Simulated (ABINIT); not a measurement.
**AlH3 (Pm-3m): zone-centre phonons**

Which modes does AlH3 (Pm-3m) have at the zone centre?

Method: DFT LDA, scalar-relativistic, plane waves, HGH norm-conserving pseudopotentials, in ABINIT 10.8.3.

The structure was built from a prototype and need not be the compound's stable phase.

### Step 1. The structure

The structure is cubic, space group Pm-3m (No. 221). Conventional cell: a = 3.754 Å, b = 3.754 Å, c = 3.754 Å, α = 90.00°, β = 90.00°, γ = 90.00°. Al has 6 H at 1.88 Å nearest. Nearest to H lie 2 Al at 1.88 Å. Farther neighbours are not listed.

Coordinates:

```cif
data_structure
_symmetry_space_group_name_H-M 'Pm-3m'
_symmetry_Int_Tables_number 221
_cell_length_a 3.7539
_cell_length_b 3.7539
_cell_length_c 3.7539
_cell_angle_alpha 90.000
_cell_angle_beta 90.000
_cell_angle_gamma 90.000
_cell_volume 52.90
loop_
_atom_site_label
_atom_site_type_symbol
_atom_site_symmetry_multiplicity
_atom_site_Wyckoff_symbol
_atom_site_fract_x
_atom_site_fract_y
_atom_site_fract_z
_atom_site_occupancy
Al1 Al 1 a 0.00000 0.00000 0.00000 1
H1 H 3 d 0.50000 0.00000 0.00000 1
```

### Step 2. A probe with smearing

A first run with smearing and empty bands tells whether the crystal has a gap, which decides between fixed occupations and smearing later on.

Contents of probe.abi:

```
# ground state
tolvrs 1.0d-08
prtden 1
prtwf 1

# basis, mesh and filling
ecut 35.0
ixc 7
ngkpt 6 6 6
nshiftk 1
shiftk 0.0 0.0 0.0
istwfk *1
occopt 7
tsmear 0.005
nband 8
nstep 100
diemac 9.0
prtebands 0
prtgsr 0

# cell and atoms
acell 3*1.0 Angstrom
rprim 
    3.7539 0.0 0.0
    0.0 3.7539 0.0
    0.0 0.0 3.7539
ntypat 2
znucl 13 1
natom 4
typat 1 2 2 2
xred 
    0.0 0.0 0.0
    0.5 0.0 0.0
    0.0 0.5 0.0
    0.0 0.0 0.5
pp_dirpath "./pseudo"
pseudos "Al.hgh, H.hgh"
```

The run is started by

```sh
$ OMP_NUM_THREADS=1 mpirun -n 2 abinit probe.abi > probe.log
```

Numbers of over 12 decimals in the logs are rounded to 6 here.

probe.abo, the main output file:

```text
[banners, grids, parts of the stress and lines that vanish by symmetry left out]
- input  file    -> probe.abi
- output file    -> probe.abo
- root for input  files -> probei
[...]
Symmetries : space group Pm -3 m (#221); Bravais cP (primitive cubic)
[...]
mpw =        3575          nfft =       64000          nkpt =          20
[...]
== DATASET  1 ==================================================================
[...]
cutoff_energies: {ecut:  35.0, pawecutdg:  -1.0, }
[...]
Exchange-correlation functional for the present dataset will be:
  LDA: Perdew-Wang 92 LSD fit to Ceperley-Alder data - ixc=7
[...]
ETOT  1  -3.780881    -3.781E+00 1.587E-02 2.134E+01
 ETOT  2  -3.790714    -9.833E-03 8.563E-04 5.548E-01
 ETOT  3  -3.790770    -5.516E-05 6.090E-05 3.795E-02
 ETOT  4  -3.790772    -2.012E-06 1.688E-04 2.512E-03
 ETOT  5  -3.790772    -1.400E-07 1.460E-05 5.285E-05
 ETOT  6  -3.790772    -1.835E-09 2.799E-05 6.693E-07
 ETOT  7  -3.790772    -2.456E-11 7.393E-06 1.204E-08
 ETOT  8  -3.790772    -2.376E-13 1.353E-05 6.498E-11
 At SCF step    8       vres2   =  6.50E-11 < tolvrs=  1.00E-08 =>converged.
[...]
sigma(1 1)=  3.89871826E-04  sigma(3 2)=  0.00000000E+00
  sigma(2 2)=  3.89871826E-04  sigma(3 1)=  0.00000000E+00
  sigma(3 3)=  3.89871826E-04  sigma(2 1)=  0.00000000E+00
[...]
convergence: {deltae: -2.376E-13, res2:  6.498E-11, residm:  1.353E-05, diffor: null, }
etotal    :  -3.79077180E+00
[...]
sigma(1 1)=  3.89871826E-04  sigma(3 2)=  0.00000000E+00
  sigma(2 2)=  3.89871826E-04  sigma(3 1)=  0.00000000E+00
  sigma(3 3)=  3.89871826E-04  sigma(2 1)=  0.00000000E+00
[...]
- sigma(1 1)=  1.14704251E+01  sigma(3 2)=  0.00000000E+00
- sigma(2 2)=  1.14704251E+01  sigma(3 1)=  0.00000000E+00
- sigma(3 3)=  1.14704251E+01  sigma(2 1)=  0.00000000E+00
[...]
fcart     -0.0000000000E+00 -0.0000000000E+00 -0.0000000000E+00
           strten      3.8987182591E-04  3.8987182591E-04  3.8987182591E-04
================================================================================

[key lines of the parts left out:]
pressure_GPa:  -1.1470E+01
```

It took 11 s on 2 MPI ranks of Intel Xeon at 2.70GHz, shared host.

This step gave:

```
volume per atom   : 13.22 Å³
pressure          : -11.47 GPa
gap on the k-mesh : 0 eV
```

No gap opens on this mesh, so smearing is kept; the printed pressure holds the stress of the finite basis too.

### Step 3. Rough relaxation

The typed start is rough, so a first relaxation with smearing and loose thresholds takes it towards rest cheaply.

Contents of prerelax.abi:

```
# relaxation
ionmov 2
optcell 2
dilatmx 1.15
chkdilatmx 0
ntime 40
tolmxf 3.0d-04
tolvrs 1.0d-10
prtwf 0
prtden 0
chksymtnons 0

# basis, mesh and filling
ecut 35.0
ecutsm 3.0
ixc 7
ngkpt 4 4 4
nshiftk 1
shiftk 0.0 0.0 0.0
istwfk *1
occopt 7
tsmear 0.005
nband 8
nstep 100
diemac 1000000.0
prtebands 0
prtgsr 0

# cell and atoms
acell 3*1.0 Angstrom
rprim 
    3.7539 0.0 0.0
    0.0 3.7539 0.0
    0.0 0.0 3.7539
ntypat 2
znucl 13 1
natom 4
typat 1 2 2 2
xred 
    0.0 0.0 0.0
    0.5 0.0 0.0
    0.0 0.5 0.0
    0.0 0.0 0.5
pp_dirpath "./pseudo"
pseudos "Al.hgh, H.hgh"
```

The run is started by

```sh
$ OMP_NUM_THREADS=1 mpirun -n 2 abinit prerelax.abi > prerelax.log
```

prerelax.abo, the main output file:

```text
[banners, grids, parts of the stress and lines that vanish by symmetry left out]
- input  file    -> prerelax.abi
- output file    -> prerelax.abo
- root for input  files -> prerelaxi
[...]
Symmetries : space group Pm -3 m (#221); Bravais cP (primitive cubic)
[...]
mpw =        5449          nfft =       91125          nkpt =          10
[...]
== DATASET  1 ==================================================================
[...]
cutoff_energies: {ecut:  35.0, pawecutdg:  -1.0, }
[...]
Exchange-correlation functional for the present dataset will be:
  LDA: Perdew-Wang 92 LSD fit to Ceperley-Alder data - ixc=7
[...]
ETOT  1  -3.782348    -3.782E+00 1.534E-02 2.926E+01
 ETOT  2  -3.790916    -8.567E-03 1.359E-04 5.855E-01
 ETOT  3  -3.790937    -2.107E-05 1.842E-05 6.424E-02
 ETOT  4  -3.790939    -1.972E-06 1.845E-05 7.910E-03
 ETOT  5  -3.790939    -2.732E-07 3.300E-06 1.538E-04
[...]
ETOT  6  -3.812040    -2.371E-13 9.353E-15 1.326E-11
 At SCF step    6       vres2   =  1.33E-11 < tolvrs=  1.00E-10 =>converged.
[...]
sigma(1 1)= -2.67926464E-07  sigma(3 2)=  0.00000000E+00
  sigma(2 2)= -2.67926464E-07  sigma(3 1)=  0.00000000E+00
  sigma(3 3)= -2.67926464E-07  sigma(2 1)=  0.00000000E+00
[...]
convergence: {deltae: -2.371E-13, res2:  1.326E-11, residm:  9.353E-15, diffor: null, }
etotal    :  -3.81204026E+00
[...]
At Broyd/MD step   6, gradients are converged :
[...]
sigma(1 1)= -2.67926464E-07  sigma(3 2)=  0.00000000E+00
  sigma(2 2)= -2.67926464E-07  sigma(3 1)=  0.00000000E+00
  sigma(3 3)= -2.67926464E-07  sigma(2 1)=  0.00000000E+00
[...]
- sigma(1 1)= -7.88266872E-03  sigma(3 2)=  0.00000000E+00
- sigma(2 2)= -7.88266872E-03  sigma(3 1)=  0.00000000E+00
- sigma(3 3)= -7.88266872E-03  sigma(2 1)=  0.00000000E+00
[...]
fcart     -0.0000000000E+00 -0.0000000000E+00 -0.0000000000E+00
           strten     -2.6792646415E-07 -2.6792646415E-07 -2.6792646415E-07
================================================================================

[key lines of the parts left out:]
pressure_GPa:   7.8827E-03
Total energy (etotal) [Ha]= -3.81204025894153E+00
```

Wall time 33 s (2 MPI ranks); 66 s of CPU time.

The steps of the relaxation:

```
step  energy less that of the first step (eV)  largest force (eV/Å)  volume (Å³)
   1                                   0.0000                0.0000        52.90
   2                                  -0.1099                0.0000        51.20
   3                                  -0.5165                0.0000        35.56
   4                                  -0.5701                0.0000        39.79
   5                                  -0.5741                0.0000        38.93
   6                                  -0.5742                0.0000        38.82
```

```
conventional cell, symmetrised  before  after   change
                         a (Å)   3.754  3.386   -9.8 %
                         b (Å)   3.754  3.386   -9.8 %
                         c (Å)   3.754  3.386   -9.8 %
              volume (Å³/atom)   13.22   9.70  -26.6 %
```

The relaxed structure:

```cif
data_structure
_symmetry_space_group_name_H-M 'P 1'
_symmetry_Int_Tables_number 1
_cell_length_a 3.3859
_cell_length_b 3.3859
_cell_length_c 3.3859
_cell_angle_alpha 90.000
_cell_angle_beta 90.000
_cell_angle_gamma 90.000
_cell_volume 38.82
loop_
_atom_site_label
_atom_site_type_symbol
_atom_site_fract_x
_atom_site_fract_y
_atom_site_fract_z
_atom_site_occupancy
Al1 Al 0.00000 0.00000 0.00000 1
H2 H 0.50000 0.00000 0.00000 1
H3 H 0.00000 0.50000 0.00000 1
H4 H 0.00000 0.00000 0.50000 1
```

This step gave:

* volume per atom: 9.704 Å³
* pressure: 0.007883 GPa
* gap on the k-mesh: 0.3257 eV

The volume changes by -26.6 % in this run and stands -26.6 % from the first cell.

### Step 4. Rough relaxation

The cell changed much, so the rough relaxation is repeated on a basis made for the new cell.

prerelax.abi: that of step 3 with these lines changed.

```diff
@@ -16,3 +16,3 @@
 ixc 7
-ngkpt 4 4 4
+ngkpt 6 6 6
 nshiftk 1
@@ -31,5 +31,5 @@
 rprim 
-    3.7539 0.0 0.0
-    0.0 3.7539 0.0
-    0.0 0.0 3.7539
+    3.385904519 0.0 0.0
+    0.0 3.385904519 0.0
+    0.0 0.0 3.385904519
 ntypat 2
```

prerelax.abo, the main output file:

```text
[banners, grids, parts of the stress and lines that vanish by symmetry left out]
- input  file    -> prerelax.abi
- output file    -> prerelax.abo
- root for input  files -> prerelaxi
[...]
Symmetries : space group Pm -3 m (#221); Bravais cP (primitive cubic)
[...]
mpw =        3966          nfft =       64000          nkpt =          20
[...]
== DATASET  1 ==================================================================
[...]
cutoff_energies: {ecut:  35.0, pawecutdg:  -1.0, }
[...]
Exchange-correlation functional for the present dataset will be:
  LDA: Perdew-Wang 92 LSD fit to Ceperley-Alder data - ixc=7
[...]
ETOT  1  -3.801315    -3.801E+00 8.691E-03 3.682E+01
 ETOT  2  -3.812115    -1.080E-02 3.444E-04 1.142E+00
 ETOT  3  -3.812152    -3.717E-05 2.908E-04 1.625E-01
 ETOT  4  -3.812159    -6.039E-06 3.359E-05 7.959E-03
 ETOT  5  -3.812159    -2.744E-07 3.830E-05 4.021E-05
 ETOT  6  -3.812159    -8.036E-10 3.455E-06 2.344E-07
 ETOT  7  -3.812159    -6.533E-12 4.670E-06 1.516E-09
 ETOT  8  -3.812159    -2.354E-14 4.248E-07 2.226E-11
 At SCF step    8       vres2   =  2.23E-11 < tolvrs=  1.00E-10 =>converged.
[...]
sigma(1 1)=  6.46985917E-07  sigma(3 2)=  0.00000000E+00
  sigma(2 2)=  6.46985917E-07  sigma(3 1)=  0.00000000E+00
  sigma(3 3)=  6.46985917E-07  sigma(2 1)=  0.00000000E+00
[...]
convergence: {deltae: -2.354E-14, res2:  2.226E-11, residm:  4.248E-07, diffor: null, }
etotal    :  -3.81215878E+00
[...]
At Broyd/MD step   1, gradients are converged :
[...]
sigma(1 1)=  6.46985917E-07  sigma(3 2)=  0.00000000E+00
  sigma(2 2)=  6.46985917E-07  sigma(3 1)=  0.00000000E+00
  sigma(3 3)=  6.46985917E-07  sigma(2 1)=  0.00000000E+00
[...]
- sigma(1 1)=  1.90349829E-02  sigma(3 2)=  0.00000000E+00
- sigma(2 2)=  1.90349829E-02  sigma(3 1)=  0.00000000E+00
- sigma(3 3)=  1.90349829E-02  sigma(2 1)=  0.00000000E+00
[...]
fcart     -0.0000000000E+00 -0.0000000000E+00 -0.0000000000E+00
           strten      6.4698591723E-07  6.4698591723E-07  6.4698591723E-07
================================================================================

[key lines of the parts left out:]
pressure_GPa:  -1.9035E-02
Total energy (etotal) [Ha]= -3.81215878110897E+00
```

Wall time 10 s (2 MPI ranks).

Little changed from the start: no atom moved by 0.005 Å and no cell edge by 0.1 %.

Read from the output:

```
pressure          : -0.01903 GPa
gap on the k-mesh : 0.3265 eV
```

The volume changes by +0.0 % in this run and stands -26.6 % from the first cell.

### Step 5. Relaxation

The harmonic expansion needs vanishing forces, and a free crystal bears no stress, so cell and atoms are brought to rest. Stress is more sensitive to the basis than forces are: the last 3 Ha under the cutoff are smoothed with ecutsm, and the cutoff is raised above that of the later runs.

Contents of relax.abi:

```
# relaxation
ionmov 2
optcell 2
dilatmx 1.08
ntime 40
tolmxf 1.0d-05
tolvrs 1.0d-14
prtwf 0
prtden 0
chksymtnons 0

# basis, mesh and filling
ecut 43.0
ecutsm 3.0
ixc 7
ngkpt 8 8 8
nshiftk 1
shiftk 0.0 0.0 0.0
istwfk *1
occopt 3
tsmear 0.01
nband 8
nstep 100
diemac 1000000.0
prtebands 0
prtgsr 0

# cell and atoms
acell 3*1.0 Angstrom
rprim 
    3.385904521 0.0 0.0
    0.0 3.385904521 0.0
    0.0 0.0 3.385904521
ntypat 2
znucl 13 1
natom 4
typat 1 2 2 2
xred 
    0.0 0.0 0.0
    0.5 0.0 0.0
    0.0 0.5 0.0
    0.0 0.0 0.5
pp_dirpath "./pseudo"
pseudos "Al.hgh, H.hgh"
```

The run is started by

```sh
$ OMP_NUM_THREADS=1 mpirun -n 2 abinit relax.abi > relax.log
```

relax.abo, the main output file:

```text
[banners, grids, parts of the stress and lines that vanish by symmetry left out]
- input  file    -> relax.abi
- output file    -> relax.abo
- root for input  files -> relaxi
[...]
Symmetries : space group Pm -3 m (#221); Bravais cP (primitive cubic)
[...]
mpw =        4472          nfft =       91125          nkpt =          35
[...]
== DATASET  1 ==================================================================
[...]
cutoff_energies: {ecut:  43.0, pawecutdg:  -1.0, }
[...]
Exchange-correlation functional for the present dataset will be:
  LDA: Perdew-Wang 92 LSD fit to Ceperley-Alder data - ixc=7
[...]
ETOT  1  -3.802615    -3.803E+00 3.142E-02 5.300E+01
 ETOT  2  -3.814671    -1.206E-02 7.118E-04 1.811E+00
 ETOT  3  -3.814717    -4.599E-05 2.139E-04 2.511E-01
 ETOT  4  -3.814724    -6.735E-06 1.352E-04 1.241E-02
 ETOT  5  -3.814724    -3.013E-07 1.628E-04 7.839E-05
[...]
At SCF step   10       vres2   =  2.55E-16 < tolvrs=  1.00E-14 =>converged.
[...]
sigma(1 1)= -2.12152837E-06  sigma(3 2)=  0.00000000E+00
  sigma(2 2)= -2.12152837E-06  sigma(3 1)=  0.00000000E+00
  sigma(3 3)= -2.12152837E-06  sigma(2 1)=  0.00000000E+00
[...]
convergence: {deltae:  4.130E-14, res2:  2.549E-16, residm:  9.013E-05, diffor: null, }
etotal    :  -3.81472448E+00
[...]
ETOT  1  -3.814725    -3.815E+00 3.480E-05 9.595E-05
[...]
At SCF step    7       vres2   =  5.66E-16 < tolvrs=  1.00E-14 =>converged.
[...]
sigma(1 1)= -1.74260331E-06  sigma(3 2)=  0.00000000E+00
  sigma(2 2)= -1.74260331E-06  sigma(3 1)=  0.00000000E+00
  sigma(3 3)= -1.74260331E-06  sigma(2 1)=  0.00000000E+00
[...]
convergence: {deltae: -1.195E-13, res2:  5.663E-16, residm:  1.266E-06, diffor: null, }
etotal    :  -3.81472457E+00
[...]
ETOT  1  -3.814725    -3.815E+00 2.576E-06 2.034E-03
[...]
ETOT  7  -3.814725     4.152E-13 7.778E-07 1.198E-14
 ETOT  8  -3.814725    -3.957E-13 1.769E-07 9.187E-17
 At SCF step    8       vres2   =  9.19E-17 < tolvrs=  1.00E-14 =>converged.
[...]
sigma(1 1)= -9.12738485E-10  sigma(3 2)=  0.00000000E+00
  sigma(2 2)= -9.12738486E-10  sigma(3 1)=  0.00000000E+00
  sigma(3 3)= -9.12738486E-10  sigma(2 1)=  0.00000000E+00
[...]
convergence: {deltae: -3.957E-13, res2:  9.187E-17, residm:  1.769E-07, diffor: null, }
etotal    :  -3.81472477E+00
[...]
At Broyd/MD step   3, gradients are converged :
[...]
sigma(1 1)= -9.12738485E-10  sigma(3 2)=  0.00000000E+00
  sigma(2 2)= -9.12738486E-10  sigma(3 1)=  0.00000000E+00
  sigma(3 3)= -9.12738486E-10  sigma(2 1)=  0.00000000E+00
[...]
- sigma(1 1)= -2.68536934E-05  sigma(3 2)=  0.00000000E+00
- sigma(2 2)= -2.68536934E-05  sigma(3 1)=  0.00000000E+00
- sigma(3 3)= -2.68536934E-05  sigma(2 1)=  0.00000000E+00
[...]
fcart     -0.0000000000E+00 -0.0000000000E+00 -0.0000000000E+00
           strten     -9.1273848549E-10 -9.1273848592E-10 -9.1273848614E-10
================================================================================

[key lines of the parts left out:]
pressure_GPa:   2.6854E-05
Total energy (etotal) [Ha]= -3.81472477371028E+00
```

Run time: 52 s. Hardware: 2 MPI ranks.

Little changed from the start: no atom moved by 0.005 Å and no cell edge by 0.1 %.

Numbers from this step:

```yaml
volume_per_atom: 9.715 Å³
pressure: 2.69e-5 GPa
gap_on_the_k_mesh: 0.3399 eV
```

The volume changes by +0.1 % in this run and stands -26.5 % from the first cell.

### Step 6. Ground state

The response is built on these wavefunctions, so the potential is converged far more tightly than an energy would need. Smearing stays on, as the first look found no gap above 0.3 eV.

Contents of gs.abi:

```
# ground state
tolvrs 1.0d-16
prtden 1
prtwf 1

# basis, mesh and filling
ecut 35.0
ixc 7
ngkpt 8 8 8
nshiftk 1
shiftk 0.0 0.0 0.0
istwfk *1
occopt 3
tsmear 0.01
nband 8
nstep 100
diemac 1000000.0
prtebands 0
prtgsr 0

# cell and atoms
acell 3*1.0 Angstrom
rprim 
    3.38711212 0.0 0.0
    0.0 3.38711212 0.0
    0.0 0.0 3.38711212
ntypat 2
znucl 13 1
natom 4
typat 1 2 2 2
xred 
    0.0 0.0 0.0
    0.5 0.0 0.0
    0.0 0.5 0.0
    0.0 0.0 0.5
pp_dirpath "./pseudo"
pseudos "Al.hgh, H.hgh"
```

The run is started by

```sh
$ OMP_NUM_THREADS=1 mpirun -n 2 abinit gs.abi > gs.log
```

gs.abo, the main output file:

```text
[banners, grids, parts of the stress and lines that vanish by symmetry left out]
- input  file    -> gs.abi
- output file    -> gs.abo
- root for input  files -> gsi
[...]
Symmetries : space group Pm -3 m (#221); Bravais cP (primitive cubic)
[...]
mpw =        2624          nfft =       46656          nkpt =          35
[...]
== DATASET  1 ==================================================================
[...]
cutoff_energies: {ecut:  35.0, pawecutdg:  -1.0, }
[...]
Exchange-correlation functional for the present dataset will be:
  LDA: Perdew-Wang 92 LSD fit to Ceperley-Alder data - ixc=7
[...]
ETOT  1  -3.800356    -3.800E+00 2.130E-02 2.702E+01
 ETOT  2  -3.812840    -1.248E-02 6.713E-04 9.103E-01
 ETOT  3  -3.812888    -4.762E-05 8.031E-05 1.261E-01
 ETOT  4  -3.812894    -6.698E-06 3.558E-04 6.006E-03
 ETOT  5  -3.812895    -2.860E-07 4.065E-05 4.111E-05
[...]
ETOT 10  -3.812895    -3.064E-14 8.859E-06 1.405E-16
 ETOT 11  -3.812895    -5.995E-14 8.235E-06 3.777E-19
 At SCF step   11       vres2   =  3.78E-19 < tolvrs=  1.00E-16 =>converged.
[...]
sigma(1 1)=  2.94998660E-05  sigma(3 2)=  0.00000000E+00
  sigma(2 2)=  2.94998660E-05  sigma(3 1)=  0.00000000E+00
  sigma(3 3)=  2.94998660E-05  sigma(2 1)=  0.00000000E+00
[...]
convergence: {deltae: -5.995E-14, res2:  3.777E-19, residm:  8.235E-06, diffor: null, }
etotal    :  -3.81289454E+00
[...]
sigma(1 1)=  2.94998660E-05  sigma(3 2)=  0.00000000E+00
  sigma(2 2)=  2.94998660E-05  sigma(3 1)=  0.00000000E+00
  sigma(3 3)=  2.94998660E-05  sigma(2 1)=  0.00000000E+00
[...]
- sigma(1 1)=  8.67916023E-01  sigma(3 2)=  0.00000000E+00
- sigma(2 2)=  8.67916023E-01  sigma(3 1)=  0.00000000E+00
- sigma(3 3)=  8.67916023E-01  sigma(2 1)=  0.00000000E+00
[...]
fcart     -0.0000000000E+00 -0.0000000000E+00 -0.0000000000E+00
           strten      2.9499866034E-05  2.9499866034E-05  2.9499866034E-05
================================================================================

[key lines of the parts left out:]
pressure_GPa:  -8.6792E-01
```

Run time: 13 s. Hardware: 2 MPI ranks; 24 s of CPU time.

Read from the output:

| Quantity | Value |
| --- | --- |
| pressure | -0.8679 GPa |
| gap on the k-mesh | 0.3306 eV |

The cell stands at -0.87 GPa: the relaxation ran with a smoothed and higher cutoff, and the difference is a stress of the finite basis.

(Continued in part 2 of 3.)

[Host names and launcher messages were left out of these logs when they were recorded.]

[Logs are printed without paths, hosts, clocks, repeated set-up lines and the standing remarks that a program may print on its own settings, such as how far it seeks lower states.]

[Hosts, paths, dates, database ids (printed as entryN), source tags and the programs' standing remarks are cut or masked in the printed files.]
